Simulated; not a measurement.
# Ag(110) / 4.5 Å vacuum / Ag(110): how long must the leads be?

A convergence test of lead length for Ag(110) / 4.5 Å vacuum / Ag(110).

Calculated with an electronic-structure code; plane-wave DFT, PBE, PAW files; density and current solved under bias between two reservoirs (Landauer), atoms on ideal sites.

## 1. The starting structure

The cell holds 24 atoms: 24 Ag. Cell: a = 2.889 Å, b = 4.086 Å, c = 50.283 Å, α = 90.0°, β = 90.0°, γ = 90.0°. It derives from Ag. Regions: left lead, 12 atoms (12 Ag); right lead, 12 atoms (12 Ag). Vacuum lies along c.

## 2. Leads of 15.9 Å

The density is solved on a 7×5 mesh with one point along the slab's normal, since vacuum closes the cell; the transmission takes a finer 14×10 mesh, because tunnelling weighs small parts of the zone. The current is taken at 300 K, and the energy step of 0.036 eV resolves that Fermi function; the density is filled with the wider smearing of 0.1 eV, which the coarser mesh needs. The outer part of each lead acts as a reservoir. Here each lead spans 15.9 Å between its outer planes; longer leads screen the junction better and cost more bands and plane waves.

input.yaml

```yaml
crystal:
  lattice:
    - [2.8893797293, 0.0, 0.0]
    - [0.0, 4.0862, 0.0]
    - [0.0, 0.0, 50.2831770221]
  atoms:
    - { symbol: Ag, position: [0.0, 0.0, 0.1392115696] }
    - { symbol: Ag, position: [0.5, 0.5, 0.1679426473] }
    - { symbol: Ag, position: [0.0, 0.0, 0.196673725] }
    - { symbol: Ag, position: [0.5, 0.5, 0.2254048027] }
    - { symbol: Ag, position: [0.0, 0.0, 0.2541358803] }
    - { symbol: Ag, position: [0.5, 0.5, 0.282866958] }
    - { symbol: Ag, position: [0.0, 0.0, 0.3115980357] }
    - { symbol: Ag, position: [0.5, 0.5, 0.3403291134] }
    - { symbol: Ag, position: [0.0, 0.0, 0.369060191] }
    - { symbol: Ag, position: [0.5, 0.5, 0.3977912687] }
    - { symbol: Ag, position: [0.0, 0.0, 0.4265223464] }
    - { symbol: Ag, position: [0.5, 0.5, 0.455253424] }
    - { symbol: Ag, position: [0.5, 0.5, 0.544746576] }
    - { symbol: Ag, position: [0.0, 0.0, 0.5734776536] }
    - { symbol: Ag, position: [0.5, 0.5, 0.6022087313] }
    - { symbol: Ag, position: [0.0, 0.0, 0.630939809] }
    - { symbol: Ag, position: [0.5, 0.5, 0.6596708866] }
    - { symbol: Ag, position: [0.0, 0.0, 0.6884019643] }
    - { symbol: Ag, position: [0.5, 0.5, 0.717133042] }
    - { symbol: Ag, position: [0.0, 0.0, 0.7458641197] }
    - { symbol: Ag, position: [0.5, 0.5, 0.7745951973] }
    - { symbol: Ag, position: [0.0, 0.0, 0.803326275] }
    - { symbol: Ag, position: [0.5, 0.5, 0.8320573527] }
    - { symbol: Ag, position: [0.0, 0.0, 0.8607884304] }
kpoints:
  mp_grid: { grid: [7, 5, 1] }
hamiltonian:
  xc: pbe
scf:
  occupations: { method: fermi_dirac, width: 0.1 }
  max_iter: 80
output:
  current_voltage:
    leads: [[5, 7], [17, 19]]
    bias: [0.5]
    kmesh: [14, 10]
    de: 0.036
    electrode_ends: [11, 12]
  write_potential: true
  write_density: true
  volumetric_format: npy
```

Launch:

```console
$ dft run input.yaml --threads 4 --pin off --max-ram 15360MiB --backend cpu --events-out ev --progress --plain --runs-dir out
```

Numbers of over 12 decimals in the logs are rounded to 6 here.

Output:

```text
Engine: dft, aarch64-unknown-linux-gnu
Pseudopotentials: kind: paw
Pseudopotential: Ag, paw, valence charge 19, recommended cutoff 420 eV (normal), Ag.paw
Functional definition: PBE
  parameter kappa = 0.804
  parameter beta = 0.066725
  exchange = pbe_x(kappa = kappa, mu = beta*pi^2/3)
  correlation = pbe_c(beta = beta)
Crystal: 24 atoms, lattice volume = 593.673 Å³
Basis set: ecut = 420 eV, 11609 PW (Γ)
Bands: 274, of which v1, the nominal top of the filled ones, is band 228 counted from 1 (227 counted from 0)
Symmetry: 8 space group operations
Space group: Pmmm (ITA 47), of the structure as read, at distance tolerance 8.4e-5 Å
k-points: 12 of 35
Non-local potential: Ag, projectors of the file, l = 0: 3, l = 1: 2, l = 2: 2, l = 3: 1
PAW form: soft (Blöchl's): semilocal exchange-correlation on the pseudo side does not see the compensation charge
PAW one-centre angular grid: Ag, 590 points (default); XC on 64 Gauss nodes
Initial density: superposition of atomic densities (neutral atoms: chi_scale 0, normalization atom), corrected by the library's trained network
Initial wavefunctions: pseudopotential atomic-orbital guess
Functional: x = pbe(κ = 0.804, μ = 0.219515), c = pbe(β = 0.066725)
SCF iter   1: F=—  HF=-182170.710882 eV  |F-HF|=—  |Δ(HF+E_count)|=         —  Δρ=1.37e-3  dr2=5.57e-1  ethr=1.77e-3  ⟨swp⟩=5.2  Hψ=11245  notcnv=0  defer=307
preconditioner: auto → LDOS  [metal: Δε(μ)=0.036 eV  Ē_g=9.952 eV  σ=0.100 eV  W_gap=0.09  n_scr=152 (ndim 8)  ℏωp=24.8 eV  f_vac=0.284  D(μ)=7.42/eV (n_scr^D=24)  β→1.0]
SCF iter   2: F=—  HF=-182170.707220 eV  |F-HF|=—  |Δ(HF+E_count)|=   3.66e-3  Δρ=7.34e-4  dr2=1.72e-2  ethr=1.22e-4  ⟨swp⟩=1.8  Hψ=4394  notcnv=0  defer=315
SCF iter   3: F=—  HF=-182170.707543 eV  |F-HF|=—  |Δ(HF+E_count)|=   3.23e-4  Δρ=7.39e-4  dr2=5.78e-3  ethr=3.76e-6  ⟨swp⟩=2.0  Hψ=4594  notcnv=0  defer=315
SCF iter   4: F=—  HF=-182170.706376 eV  |F-HF|=—  |Δ(HF+E_count)|=   1.17e-3  Δρ=1.67e-4  dr2=2.20e-4  ethr=1.27e-6  ⟨swp⟩=2.0  Hψ=4620  notcnv=0  defer=315
SCF iter   5: F=—  HF=-182170.706378 eV  |F-HF|=—  |Δ(HF+E_count)|=   2.90e-6  Δρ=3.42e-5  dr2=1.07e-5  ethr=4.82e-8  ⟨swp⟩=3.1  Hψ=5917  notcnv=0  defer=315
SCF iter   6: F=—  HF=-182170.706468 eV  |F-HF|=—  |Δ(HF+E_count)|=   8.92e-5  Δρ=1.23e-5  dr2=1.85e-6  ethr=2.35e-9  ⟨swp⟩=2.2  Hψ=4879  notcnv=0  defer=315
SCF iter   7: F=—  HF=-182170.706468 eV  |F-HF|=—  |Δ(HF+E_count)|=   1.80e-7  Δρ=5.98e-6  dr2=3.90e-7  ethr=4.06e-10  ⟨swp⟩=2.0  Hψ=4573  notcnv=0  defer=315
SCF iter   8: F=-182170.706468 eV  HF=-182170.706468 eV  |F-HF|=6.87e-8  |Δ(HF+E_count)|=   1.67e-8  Δρ=2.85e-6  dr2=9.22e-8  ethr=2.19e-11  ⟨swp⟩=12.8  Hψ=14416  notcnv=0
SCF 1 converged in 8 iterations: F = -182170.706468 eV  dr2 = 9.22e-8
  greatest PAW one-centre occupation: 1.000 electrons in one spin orbital (limit 2), on the Ag atom at site 16 (counted from 0), in its partial waves of l = 0
bias +0 V, iteration  1: dr2 5.12e-2 eV, mean Fermi level 10.7074 eV
bias +0 V, iteration  2: dr2 1.27e-2 eV, mean Fermi level 10.6997 eV
bias +0 V, iteration  3: dr2 2.01e-3 eV, mean Fermi level 10.7015 eV
bias +0 V, iteration  4: dr2 1.60e-4 eV, mean Fermi level 10.7015 eV
bias +0 V, iteration  5: dr2 1.26e-5 eV, mean Fermi level 10.7018 eV
bias +0 V, iteration  6: dr2 1.07e-6 eV, mean Fermi level 10.7018 eV
bias +0 V, iteration  7: dr2 1.43e-7 eV, mean Fermi level 10.7018 eV
bias +0 V, iteration  8: dr2 1.91e-8 eV, mean Fermi level 10.7018 eV
bias +0.5 V, iteration  1: dr2 2.59e1 eV, mean Fermi level 10.7091 eV
bias +0.5 V, iteration  2: dr2 3.64e0 eV, mean Fermi level 10.7039 eV
bias +0.5 V, iteration  3: dr2 5.04e-3 eV, mean Fermi level 10.7045 eV
bias +0.5 V, iteration  4: dr2 3.67e-4 eV, mean Fermi level 10.7034 eV
bias +0.5 V, iteration  5: dr2 5.92e-5 eV, mean Fermi level 10.7038 eV
bias +0.5 V, iteration  6: dr2 3.61e-6 eV, mean Fermi level 10.7037 eV
bias +0.5 V, iteration  7: dr2 3.48e-7 eV, mean Fermi level 10.7037 eV
bias +0.5 V, iteration  8: dr2 4.62e-8 eV, mean Fermi level 10.7037 eV
transmission: 124 of 1200 steps passed
transmission: 241 of 1200 steps passed
[...]
transmission: 1200 of 1200 steps passed
WARN: The output density's exchange-correlation potential varies sharply where the density is thin. Do not read a vacuum level from v_tot or v_xc, or from such a field of the output density. On a cell that repeats whose density bears no net charge and no dipole along the vacuum's axis use v_es (v_loc + v_h of the components); under efield.dipole_correction with no amplitude use v_es + v_field, which holds any externa [...]
SCF converged after 8 iterations
Free energy (F): -182170.706468 eV
Harris-Foulkes:  -182170.706468 eV  (|F-HF|=6.87e-8)
Internal energy: -182170.470534 eV  (E = F + TS)
E sigma→0 (E₀):  -182170.588501 eV
Entropy (-TS):   -0.235934 eV (-9.831 meV/atom)
Fermi energy:    10.691747 eV
--- Per-component energies (eV) ---
  E_band       = -8633.156329
  E_kinetic    = 12659.098300
  E_local      = -735151.343101  (includes V_loc(G=0)·N_el)
  E_nonlocal   = 1921.669771
  E_hartree    = 363726.873985
  E_xc         = -4435.146514
  E_vxc        = -5634.959693  (∫ρ·V_xc dr)
  E_paw        = -93651.073101  (= ΣΔE_a)
  E_vpaw       = -9881.404219  (= ΣTr[D̂ρ^β])
  E_aug_tail   = 0.007837  (compensation charges beyond the density's cutoff)
  E_ewald      = 272759.442288
  E_smearing   = -0.235934  (= −TS)
  E_closure    = -0.000000  (closes the sum)
  Σ components = -182170.706468   (vs F -182170.706468, Δ=0.00e0)
--- Band table (eV; the first three rows and the last of 12) ---
  k-point 0: bands = [... 224 lower, 8.0517, 8.1493, 8.9403, 9.1190, 10.0449, 10.3293, 11.3042, 11.6976, ... 42 higher]
  k-point 1: bands = [... 224 lower, 8.0132, 8.0924, 9.0310, 9.1931, 10.2134, 10.4869, 10.5467, 10.5499, ... 42 higher]
  k-point 2: bands = [... 224 lower, 8.0675, 8.0758, 8.4424, 8.4676, 8.7405, 8.7616, 9.2610, 9.2835, ... 42 higher]
  k-point 11: bands = [... 224 lower, 11.7196, 11.7336, 11.8887, 11.9305, 12.6359, 12.6624, 12.8413, 12.9200, ... 42 higher]
--- Current–voltage curve ---
  leads      : [5, 7] from 7.00 to 22.89 and [17, 19] from 27.39 to 43.28 Å, reservoirs outside 16.89 and 33.39
  electrodes : end at 22.89 and 27.39 Å
  density    : 294 bands, filled at a thermal energy of 1.000e-1 eV; current at 300 K
  bias (V)   current (A)   every other point   every other energy   edges, levels   drop (V)   electrons moved   misfit (meV)   iterations
        +0      0.0000e0            0.0000e0             0.0000e0        0.0000e0     +0.000            0.00e0          271.2   8
      +0.5     5.9283e-6           5.7948e-6            5.9282e-6      2.6891e-10     +0.454           1.22e-2          276.6   8
  At 0 V the conductance is 1.2267e-5 S, 1.0390e14 S/m².
```

Elapsed: 7.7 min, on 4 threads of Arm Neoverse V2, shared host; peak memory 4.8 GiB; 29 min of CPU time.

In the SCF lines HF is the Harris–Foulkes energy and dr2 the Hartree energy of the density residual, in eV; the loop may stop once dr2 is under the threshold and the program's other checks hold. Hψ counts applications of the Hamiltonian.

The run finished; it serves as a test, and its numbers are not taken as the result.

## 3. Leads of 23.1 Å

Here each lead spans 23.1 Å between its outer planes; longer leads screen the junction better and cost more bands and plane waves.

System of this step: Ag(110) / 4.5 Å vacuum / Ag(110). The cell holds 34 atoms: 34 Ag. Its edges and angles: a = 2.889 Å, b = 4.086 Å, c = 64.730 Å, α = 90.0°, β = 90.0°, γ = 90.0°. It derives from Ag. Regions: left lead, 17 atoms (17 Ag); right lead, 17 atoms (17 Ag). Vacuum lies along c.

input.yaml

```yaml
crystal:
  lattice:
    - [2.8893797293, 0.0, 0.0]
    - [0.0, 4.0862, 0.0]
    - [0.0, 0.0, 64.7300756686]
  atoms:
    - { symbol: Ag, position: [0.0, 0.0, 0.1081413845] }
    - { symbol: Ag, position: [0.5, 0.5, 0.1304600648] }
    - { symbol: Ag, position: [0.0, 0.0, 0.1527787451] }
    - { symbol: Ag, position: [0.5, 0.5, 0.1750974254] }
    - { symbol: Ag, position: [0.0, 0.0, 0.1974161057] }
    - { symbol: Ag, position: [0.5, 0.5, 0.219734786] }
    - { symbol: Ag, position: [0.0, 0.0, 0.2420534663] }
    - { symbol: Ag, position: [0.5, 0.5, 0.2643721466] }
    - { symbol: Ag, position: [0.0, 0.0, 0.2866908269] }
    - { symbol: Ag, position: [0.5, 0.5, 0.3090095072] }
    - { symbol: Ag, position: [0.0, 0.0, 0.3313281875] }
    - { symbol: Ag, position: [0.5, 0.5, 0.3536468678] }
    - { symbol: Ag, position: [0.0, 0.0, 0.3759655481] }
    - { symbol: Ag, position: [0.5, 0.5, 0.3982842284] }
    - { symbol: Ag, position: [0.0, 0.0, 0.4206029087] }
    - { symbol: Ag, position: [0.5, 0.5, 0.442921589] }
    - { symbol: Ag, position: [0.0, 0.0, 0.4652402693] }
    - { symbol: Ag, position: [0.0, 0.0, 0.5347597307] }
    - { symbol: Ag, position: [0.5, 0.5, 0.557078411] }
    - { symbol: Ag, position: [0.0, 0.0, 0.5793970913] }
    - { symbol: Ag, position: [0.5, 0.5, 0.6017157716] }
    - { symbol: Ag, position: [0.0, 0.0, 0.6240344519] }
    - { symbol: Ag, position: [0.5, 0.5, 0.6463531322] }
    - { symbol: Ag, position: [0.0, 0.0, 0.6686718125] }
    - { symbol: Ag, position: [0.5, 0.5, 0.6909904928] }
    - { symbol: Ag, position: [0.0, 0.0, 0.7133091731] }
    - { symbol: Ag, position: [0.5, 0.5, 0.7356278534] }
    - { symbol: Ag, position: [0.0, 0.0, 0.7579465337] }
    - { symbol: Ag, position: [0.5, 0.5, 0.780265214] }
    - { symbol: Ag, position: [0.0, 0.0, 0.8025838943] }
    - { symbol: Ag, position: [0.5, 0.5, 0.8249025746] }
    - { symbol: Ag, position: [0.0, 0.0, 0.8472212549] }
    - { symbol: Ag, position: [0.5, 0.5, 0.8695399352] }
    - { symbol: Ag, position: [0.0, 0.0, 0.8918586155] }
kpoints:
  mp_grid: { grid: [7, 5, 1] }
hamiltonian:
  xc: pbe
scf:
  occupations: { method: fermi_dirac, width: 0.1 }
  max_iter: 80
output:
  current_voltage:
    leads: [[7, 9], [24, 26]]
    bias: [0.5]
    kmesh: [14, 10]
    de: 0.036
    electrode_ends: [16, 17]
  write_potential: true
  write_density: true
  volumetric_format: npy
```

Output:

```text
[...]
Crystal: 34 atoms, lattice volume = 764.241 Å³
Basis set: ecut = 420 eV, 14933 PW (Γ)
Bands: 388, of which v1, the nominal top of the filled ones, is band 323 counted from 1 (322 counted from 0)
Symmetry: 8 space group operations
[...]
k-points: 12 of 35
[...]
SCF iter   1: F=—  HF=-258076.323259 eV  |F-HF|=—  |Δ(HF+E_count)|=         —  Δρ=1.37e-3  dr2=1.09e0  ethr=1.77e-3  ⟨swp⟩=5.1  Hψ=15125  notcnv=0  defer=436
[...]
SCF iter   8: F=-258076.294216 eV  HF=-258076.294216 eV  |F-HF|=1.04e-8  |Δ(HF+E_count)|=   6.36e-8  Δρ=1.33e-6  dr2=2.40e-8  ethr=1.55e-11  ⟨swp⟩=13.2  Hψ=20754  notcnv=0
SCF 1 converged in 8 iterations: F = -258076.294216 eV  dr2 = 2.40e-8
[...]
bias +0 V, iteration  1: dr2 4.22e-2 eV, mean Fermi level 12.2213 eV
bias +0 V, iteration  2: dr2 1.00e-2 eV, mean Fermi level 12.2168 eV
bias +0 V, iteration  3: dr2 3.97e-4 eV, mean Fermi level 12.2195 eV
bias +0 V, iteration  4: dr2 2.34e-5 eV, mean Fermi level 12.2205 eV
bias +0 V, iteration  5: dr2 2.39e-6 eV, mean Fermi level 12.2209 eV
bias +0 V, iteration  6: dr2 1.15e-7 eV, mean Fermi level 12.2211 eV
bias +0 V, iteration  7: dr2 2.21e-8 eV, mean Fermi level 12.2211 eV
bias +0.5 V, iteration  1: dr2 4.89e1 eV, mean Fermi level 12.2085 eV
bias +0.5 V, iteration  2: dr2 5.25e0 eV, mean Fermi level 12.2142 eV
bias +0.5 V, iteration  3: dr2 8.74e-2 eV, mean Fermi level 12.2204 eV
bias +0.5 V, iteration  4: dr2 1.30e-3 eV, mean Fermi level 12.2204 eV
bias +0.5 V, iteration  5: dr2 7.14e-5 eV, mean Fermi level 12.2207 eV
bias +0.5 V, iteration  6: dr2 1.59e-5 eV, mean Fermi level 12.2207 eV
bias +0.5 V, iteration  7: dr2 1.68e-6 eV, mean Fermi level 12.2207 eV
bias +0.5 V, iteration  8: dr2 4.70e-7 eV, mean Fermi level 12.2207 eV
bias +0.5 V, iteration  9: dr2 6.25e-8 eV, mean Fermi level 12.2207 eV
transmission: 136 of 1344 steps passed
transmission: 276 of 1344 steps passed
[...]
transmission: 1344 of 1344 steps passed
[...]
SCF converged after 8 iterations
Free energy (F): -258076.294216 eV
[...]
Internal energy: -258076.044782 eV  (E = F + TS)
E sigma→0 (E₀):  -258076.169499 eV
Entropy (-TS):   -0.249435 eV (-7.336 meV/atom)
Fermi energy:    12.213176 eV
[...]
--- Band table (eV; the first three rows and the last of 12) ---
  k-point 0: bands = [... 319 lower, 9.7363, 10.3234, 10.4476, 11.1235, 11.3057, 12.0236, 12.2703, 13.0138, ... 61 higher]
  k-point 1: bands = [... 319 lower, 9.6707, 10.3649, 10.4746, 11.2370, 11.4081, 11.9302, 11.9321, 12.1634, ... 61 higher]
  k-point 2: bands = [... 319 lower, 9.4659, 9.8293, 9.8365, 10.0449, 10.0686, 10.3239, 10.3359, 10.7002, ... 61 higher]
  k-point 11: bands = [... 319 lower, 13.1059, 13.4073, 13.4178, 13.7508, 13.7920, 14.0948, 14.1101, 14.4526, ... 61 higher]
--- Current–voltage curve ---
[...]
electrodes : end at 30.12 and 34.62 Å
  density    : 405 bands, filled at a thermal energy of 1.000e-1 eV; current at 300 K
[...]
At 0 V the conductance is 1.2050e-5 S, 1.0206e14 S/m².
```

The job ended after 14 min (4 threads; peak memory 8.1 GiB; 54 min of CPU time).

Numbers from this step:

* free energy: -258076.2942 eV
* energy at zero smearing: -258076.1695 eV
* Fermi energy: 12.21 eV
* conductance at 0 V: 1.02e14 S/m²
* conductance at 0 V per cell: 0.1555 G₀
* current at 0.5 V: 5.83e-6 A
* voltage drop at 0.5 V: 0.4546 V
* cell area: 11.81 Å²
* I/V at the lowest positive bias, per cell: 0.1505 G₀

Cell area 11.807 Å². Table of current through one cell, I by bias:

```
bias (V)  current through one cell, I (μA)
   0.000                                 0
   0.500                              5.83
```

Curves for up to five of the biases; the window between the two Fermi levels is ±V/2. Transmission per spin, zone mean against energy, zero at the mean Fermi level; read off at these points:

```
energy (eV)    0 V  0.5 V
     -0.540      -  0.112
     -0.504      -  0.109
     -0.432      -  0.122
     -0.396      -  0.127
     -0.324      -  0.132
     -0.288  0.118  0.116
     -0.216  0.136  0.127
     -0.180  0.140  0.139
     -0.144  0.147  0.137
     -0.072  0.149  0.160
     -0.036  0.148  0.144
      0.000  0.155  0.151
      0.036  0.161  0.156
      0.072  0.153  0.161
      0.144  0.170  0.162
      0.180  0.164  0.158
      0.216  0.174  0.168
      0.288  0.183  0.184
      0.324      -  0.175
      0.396      -  0.192
      0.432      -  0.190
      0.504      -  0.199
      0.540      -  0.204
```

The open channels of the leads at 0 V, zone mean by energy, zero at the Fermi level:

| energy (eV) | channels left | channels right |
| --- | --- | --- |
| -0.288 | 1.34 | 1.34 |
| -0.252 | 1.36 | 1.36 |
| -0.216 | 1.36 | 1.36 |
| -0.180 | 1.39 | 1.39 |
| -0.144 | 1.45 | 1.45 |
| -0.108 | 1.39 | 1.39 |
| -0.072 | 1.42 | 1.42 |
| -0.036 | 1.41 | 1.41 |
| 0.000 | 1.42 | 1.42 |
| 0.036 | 1.42 | 1.42 |
| 0.072 | 1.39 | 1.39 |
| 0.108 | 1.42 | 1.42 |
| 0.144 | 1.42 | 1.42 |
| 0.180 | 1.39 | 1.39 |
| 0.216 | 1.42 | 1.42 |
| 0.252 | 1.42 | 1.42 |
| 0.288 | 1.42 | 1.42 |

The Hartree potential energy less that at 0 V, planar mean, 0.5 V by z:

| z (Å) | Hartree potential energy less that at 0 V, planar mean, 0.5 V (eV) |
| --- | --- |
| 2.5 | 0.105 |
| 5.0 | 0.212 |
| 7.5 | 0.244 |
| 10.0 | 0.242 |
| 12.5 | 0.237 |
| 15.0 | 0.232 |
| 17.5 | 0.230 |
| 20.0 | 0.231 |
| 22.5 | 0.228 |
| 25.0 | 0.228 |
| 27.5 | 0.227 |
| 30.0 | 0.226 |
| 32.5 | -0.0209 |
| 35.0 | -0.209 |
| 37.5 | -0.220 |
| 40.0 | -0.226 |
| 42.5 | -0.225 |
| 45.0 | -0.230 |
| 47.5 | -0.230 |
| 50.0 | -0.235 |
| 52.5 | -0.241 |
| 55.0 | -0.244 |
| 57.5 | -0.245 |
| 60.0 | -0.210 |
| 62.5 | -0.104 |

The biased cycles converged, and the potential of a lead differs from one period to the next by at most 69 meV, more than the few hundredths of an eV wanted.

[end of part 1 of 2]

[Logs are printed without paths, hosts, clocks, repeated set-up lines and the standing remarks that a program may print on its own settings, such as how far it seeks lower states.]

[Hosts, paths, dates, database ids (printed as entryN), source tags and the programs' standing remarks are cut or masked in the printed files.]
